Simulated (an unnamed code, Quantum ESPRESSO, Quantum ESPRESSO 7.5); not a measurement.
# Evanescent states of MgSe, rock salt type, lattice constant set to 5.535 Å

Aim: how fast states decay in the gap of MgSe, rock salt type, lattice constant set to 5.535 Å.

Calculated with Quantum ESPRESSO 7.5; plane-wave DFT, LDA, GBRV ultrasoft pseudopotentials (cross-check by the unnamed code with PAW datasets).

The structure was built from a prototype and need not be the compound's stable phase.

## Step 1: The starting structure

Symmetry: Fm-3m, No. 225, cubic system. Conventional cell: a = 5.535 Å, b = 5.535 Å, c = 5.535 Å, α = 90.00°, β = 90.00°, γ = 90.00°. Mg has 6 Se at 2.77 Å nearest. Nearest to Se lie 6 Mg at 2.77 Å. Farther neighbours and most contacts between anions are not listed.

Coordinates:

```cif
data_structure
_symmetry_space_group_name_H-M 'P 1'
_symmetry_Int_Tables_number 1
_cell_length_a 3.9138
_cell_length_b 3.9138
_cell_length_c 5.5350
_cell_angle_alpha 90.000
_cell_angle_beta 90.000
_cell_angle_gamma 90.000
_cell_volume 84.79
loop_
_atom_site_label
_atom_site_type_symbol
_atom_site_fract_x
_atom_site_fract_y
_atom_site_fract_z
_atom_site_occupancy
Mg1 Mg 0.00000 0.00000 0.00000 1
Se2 Se 0.50000 0.50000 0.00000 1
Mg3 Mg 0.50000 0.50000 0.50000 1
Se4 Se 0.00000 0.00000 0.50000 1
```

## Step 2: Ground state

pwcond needs a cell whose third axis lies along the current and stands perpendicular to the other two.

scf.in reads:

```
&control
  prefix = 'scf'
  outdir = './out'
  pseudo_dir = './pseudo'
  calculation = 'scf'
  tprnfor = .true.
/
&system
  ibrav = 0
  nat = 4
  ntyp = 2
  ecutwfc = 40
  ecutrho = 200
  occupations = 'fixed'
  nbnd = 20
/
&electrons
  conv_thr = 1e-09
  mixing_beta = 0.6
  electron_maxstep = 120
/
ATOMIC_SPECIES
  Mg  24.3050  mg_lda_v1.4.uspp.F.UPF
  Se  78.9710  se_lda_v1.uspp.F.UPF
CELL_PARAMETERS angstrom
  3.91383603386754 0.00000000000000 0.00000000000000
  0.00000000000000 3.91383603386754 0.00000000000000
  0.00000000000000 0.00000000000000 5.53500000000000
ATOMIC_POSITIONS crystal
  Mg  0.000000000000 0.000000000000 0.000000000000
  Se  0.500000000000 0.500000000000 0.000000000000
  Mg  0.500000000000 0.500000000000 0.500000000000
  Se  0.000000000000 0.000000000000 0.500000000000
K_POINTS automatic
  6 6 6 0 0 0
```

Run with:

```sh
> OMP_NUM_THREADS=1 mpirun -n 2 pw.x -nk 2 -in scf.in > scf.out
```

What it wrote:

```text
Program PWSCF v.7.5 starts
[citation notice left out]

     Parallel version (MPI & OpenMP), running on       2 processor cores
     Number of MPI processes:                 2
     Threads/MPI process:                     1

     MPI processes distributed on     1 nodes
[...]
Current dimensions of program PWSCF are:
     Max number of different atomic species (ntypx) = 10
     Max number of k-points (npk) =  40000
     Max angular momentum in pseudopotentials (lmaxx) =  4
     Found identity + ( -0.5000 -0.5000 -0.5000) symmetry
     This is a supercell, fractional translations are disabled
     Message from routine setup:
     using ibrav=0 with symmetry is DISCOURAGED, use correct ibrav instead

     K-points division:     npool     =       2
     Subspace diagonalization in iterative solution of the eigenvalue problem:
     a serial algorithm will be used

     G-vector sticks info
     --------------------
     sticks:   dense  smooth     PW     G-vecs:    dense   smooth      PW
     Sum         877     697    213                27355    19603    3299

     Using Slab Decomposition

     bravais-lattice index     =            0
     lattice parameter (alat)  =       7.3961  a.u.
     unit-cell volume          =     572.1626 (a.u.)^3
     number of atoms/cell      =            4
     number of atomic types    =            2
     number of electrons       =        32.00
     number of Kohn-Sham states=           20
     kinetic-energy cutoff     =      40.0000  Ry
     charge density cutoff     =     200.0000  Ry
     scf convergence threshold =      1.0E-09
     mixing beta               =       0.6000
     number of iterations used =            8  plain     mixing
     Exchange-correlation= SLA  PZ   NOGX NOGC
                           (   1   1   0   0   0   0   0)

     celldm(1)=   7.396078  celldm(2)=   0.000000  celldm(3)=   0.000000
     celldm(4)=   0.000000  celldm(5)=   0.000000  celldm(6)=   0.000000

     crystal axes: (cart. coord. in units of alat)
               a(1) = (   1.000000   0.000000   0.000000 )
               a(2) = (   0.000000   1.000000   0.000000 )
               a(3) = (   0.000000   0.000000   1.414214 )

     reciprocal axes: (cart. coord. in units 2 pi/alat)
               b(1) = (  1.000000  0.000000  0.000000 )
               b(2) = (  0.000000  1.000000  0.000000 )
               b(3) = (  0.000000  0.000000  0.707107 )

     PseudoPot. # 1 for Mg read from file:
     ./pseudo/mg_lda_v1.4.uspp.F.UPF
     Pseudo is Ultrasoft, Zval = 10.0
     Generated by new atomic code, or converted to UPF format
     Using radial grid of  821 points,  7 beta functions with:
                l(1) =   0
                l(2) =   0
                l(3) =   0
                l(4) =   1
                l(5) =   1
                l(6) =   2
                l(7) =   2
     Q(r) pseudized with  8 coefficients,  rinner =    1.200   1.200   1.200
                                                       1.200   1.200

     PseudoPot. # 2 for Se read from file:
     ./pseudo/se_lda_v1.uspp.F.UPF
     Pseudo is Ultrasoft + core correction, Zval =  6.0
     Generated by new atomic code, or converted to UPF format
     Using radial grid of  877 points,  6 beta functions with:
                l(1) =   0
                l(2) =   0
                l(3) =   1
                l(4) =   1
                l(5) =   2
                l(6) =   2
     Q(r) pseudized with  8 coefficients,  rinner =    1.300   1.300   1.300
                                                       1.300   1.300

     atomic species   valence    mass     pseudopotential
     Mg               10.00    24.30500     Mg( 1.00)
     Se                6.00    78.97100     Se( 1.00)

     16 Sym. Ops., with inversion, found

   Cartesian axes

     site n.     atom                  positions (alat units)
         1        Mg     tau(   1) = (   0.0000000   0.0000000   0.0000000  )
         2        Se     tau(   2) = (   0.5000000   0.5000000   0.0000000  )
         3        Mg     tau(   3) = (   0.5000000   0.5000000   0.7071068  )
         4        Se     tau(   4) = (   0.0000000   0.0000000   0.7071068  )

     number of k points=    40
                       cart. coord. in units 2pi/alat
        k(    1) = (   0.0000000   0.0000000   0.0000000), wk =   0.0092593
        k(    2) = (   0.0000000   0.0000000   0.1178511), wk =   0.0185185
        k(    3) = (   0.0000000   0.0000000   0.2357023), wk =   0.0185185
        k(    4) = (   0.0000000   0.0000000  -0.3535534), wk =   0.0092593
        k(    5) = (   0.0000000   0.1666667   0.0000000), wk =   0.0370370
        k(    6) = (   0.0000000   0.1666667   0.1178511), wk =   0.0740741
        k(    7) = (   0.0000000   0.1666667   0.2357023), wk =   0.0740741
        k(    8) = (   0.0000000   0.1666667  -0.3535534), wk =   0.0370370
        k(    9) = (   0.0000000   0.3333333   0.0000000), wk =   0.0370370
        k(   10) = (   0.0000000   0.3333333   0.1178511), wk =   0.0740741
[...]
k(   40) = (  -0.5000000  -0.5000000  -0.3535534), wk =   0.0092593

     Dense  grid:    27355 G-vectors     FFT dimensions: (  36,  36,  48)

     Smooth grid:    19603 G-vectors     FFT dimensions: (  30,  30,  45)

     Estimated max dynamical RAM per process >      81.71 MB

     Estimated total dynamical RAM >     156.74 MB

     Initial potential from superposition of free atoms

     starting charge      31.3995, renormalised to      32.0000
     Starting wfcs are   18 randomized atomic wfcs +    2 random wfcs

     total cpu time spent up to now is        1.4 secs

     per-process dynamical memory:    40.9 Mb

     Self-consistent Calculation

     iteration #  1     ecut=    40.00 Ry     beta= 0.60
     Davidson diagonalization with overlap
     ethr =  1.00E-02,  avg # of iterations =  5.4

     Threshold (ethr) on eigenvalues was too large:
     Diagonalizing with lowered threshold

     Davidson diagonalization with overlap
     ethr =  9.68E-04,  avg # of iterations =  1.1

     total cpu time spent up to now is        3.6 secs

     total energy              =    -336.80295801 Ry
     estimated scf accuracy    <       0.30677328 Ry

     iteration #  2     ecut=    40.00 Ry     beta= 0.60
[...]
total energy              =    -336.87046293 Ry
     estimated scf accuracy    <       0.01874538 Ry

     iteration #  3     ecut=    40.00 Ry     beta= 0.60
[...]
total energy              =    -336.87248037 Ry
     estimated scf accuracy    <       0.00135802 Ry

     iteration #  4     ecut=    40.00 Ry     beta= 0.60
[...]
total energy              =    -336.87253232 Ry
     estimated scf accuracy    <       0.00004029 Ry

     iteration #  5     ecut=    40.00 Ry     beta= 0.60
[...]
total energy              =    -336.87254796 Ry
     estimated scf accuracy    <       0.00000119 Ry

     iteration #  6     ecut=    40.00 Ry     beta= 0.60
[...]
total energy              =    -336.87254892 Ry
     estimated scf accuracy    <       0.00000010 Ry

     iteration #  7     ecut=    40.00 Ry     beta= 0.60
[...]
total energy              =    -336.87254894 Ry
     estimated scf accuracy    <          3.9E-09 Ry

     iteration #  8     ecut=    40.00 Ry     beta= 0.60
[...]
End of self-consistent calculation

          k = 0.0000 0.0000 0.0000 (  2477 PWs)   bands (ev):

   -69.2281 -69.2279 -36.6570 -36.6556 -36.6556 -36.6545 -36.6545 -36.6545
    -7.3015  -6.0067   1.4099   3.7665   3.7665   5.4504   5.4509   5.4509
     7.0264   7.5333   9.4708  12.8351

          k = 0.0000 0.0000 0.1179 (  2465 PWs)   bands (ev):

   -69.2281 -69.2279 -36.6569 -36.6555 -36.6555 -36.6547 -36.6546 -36.6546
    -7.2282  -6.1112   1.5722   3.8517   3.8517   4.7704   5.2943   5.2943
     7.3111   8.3198   9.5975  12.3223

          k = 0.0000 0.0000 0.2357 (  2457 PWs)   bands (ev):

   -69.2281 -69.2280 -36.6564 -36.6553 -36.6553 -36.6551 -36.6548 -36.6548
    -7.0201  -6.3801   2.0392   3.7111   4.0981   4.0981   4.9140   4.9140
     8.1137   9.4756   9.9746  11.4132

          k = 0.0000 0.0000-0.3536 (  2486 PWs)   bands (ev):

   -69.2280 -69.2280 -36.6558 -36.6558 -36.6550 -36.6550 -36.6550 -36.6550
    -6.7150  -6.7150   2.7686   2.7686   4.4746   4.4746   4.4746   4.4746
     9.2139   9.2139  10.5910  10.5910

          k = 0.0000 0.1667 0.0000 (  2463 PWs)   bands (ev):

   -69.2281 -69.2279 -36.6569 -36.6559 -36.6555 -36.6549 -36.6546 -36.6545
    -7.1572  -5.9978   1.6203   2.8609   3.9208   4.1564   5.1234   5.4310
     7.7870   8.7395  10.5053  12.3049

          k = 0.0000 0.1667 0.1179 (  2450 PWs)   bands (ev):

   -69.2281 -69.2279 -36.6568 -36.6557 -36.6554 -36.6552 -36.6546 -36.6546
    -7.0889  -6.0865   1.6278   3.1276   3.6364   4.0005   5.2982   5.2985
     8.0257   8.9181  10.6122  12.4464

[...]
highest occupied, lowest unoccupied level (ev):     5.4509    7.0264

!    total energy              =    -336.87254895 Ry
     estimated scf accuracy    <          4.5E-11 Ry

     The total energy is the sum of the following terms:
     one-electron contribution =    -206.69082412 Ry
     hartree contribution      =     105.66029194 Ry
     xc contribution           =     -91.60959312 Ry
     ewald contribution        =    -144.23242365 Ry

     convergence has been achieved in   8 iterations

     Forces acting on atoms (cartesian axes, Ry/au):

     atom    1 type  1   force =     0.00000000    0.00000000    0.00000000
     atom    2 type  2   force =     0.00000000    0.00000000    0.00000000
     atom    3 type  1   force =     0.00000000    0.00000000    0.00000000
     atom    4 type  2   force =     0.00000000    0.00000000    0.00000000

     Total force =     0.000000     Total SCF correction =     0.000000

[...]
=------------------------------------------------------------------------------=
   JOB DONE.
=------------------------------------------------------------------------------=
```

The job ended after 14 s (2 MPI ranks of Intel Xeon Platinum 8488C (Sapphire Rapids), shared host; peak memory 0.18 GiB; 27 s of CPU time).

Numbers from this step:

| Property | Result |
| --- | --- |
| free energy | -4583.3845 eV |
| valence top, on the run's zero | 5.451 eV |
| conduction bottom, on the run's zero | 7.026 eV |
| gap by band count | 1.576 eV |

The program's own clock; routines nest. Time by routine:

```
     routine  wall time (s)  calls
       PWSCF          13.13      1
   electrons          11.46      1
     c_bands           8.69      9
     cegterg           7.15    180
       h_psi           5.29    889
        fftw           4.19  23386
    vloc_psi           4.12    889
    sum_band           2.04      9
    init_run           1.26      1
      calbec           0.86   1149
        newd           0.75      9
h_psi:calbec           0.59    889
      hinit0           0.58      1
  add_vuspsi           0.52    889
```

The run needed 8 iterations to bring the estimated error under 1e-09 Ry.

(Continued in part 2 of 4.)

[Logs are printed without paths, hosts, clocks, repeated set-up lines and the standing remarks that a program may print on its own settings, such as how far it seeks lower states.]

[Hosts, paths, dates, database ids (printed as entryN), source tags and the programs' standing remarks are cut or masked in the printed files.]

[Maps of the electrostatic potential energy from the unnamed code leave out the sawtooth potential of an applied field or a dipole correction, so their vacuum need not be flat; planar profiles and work functions include it.]
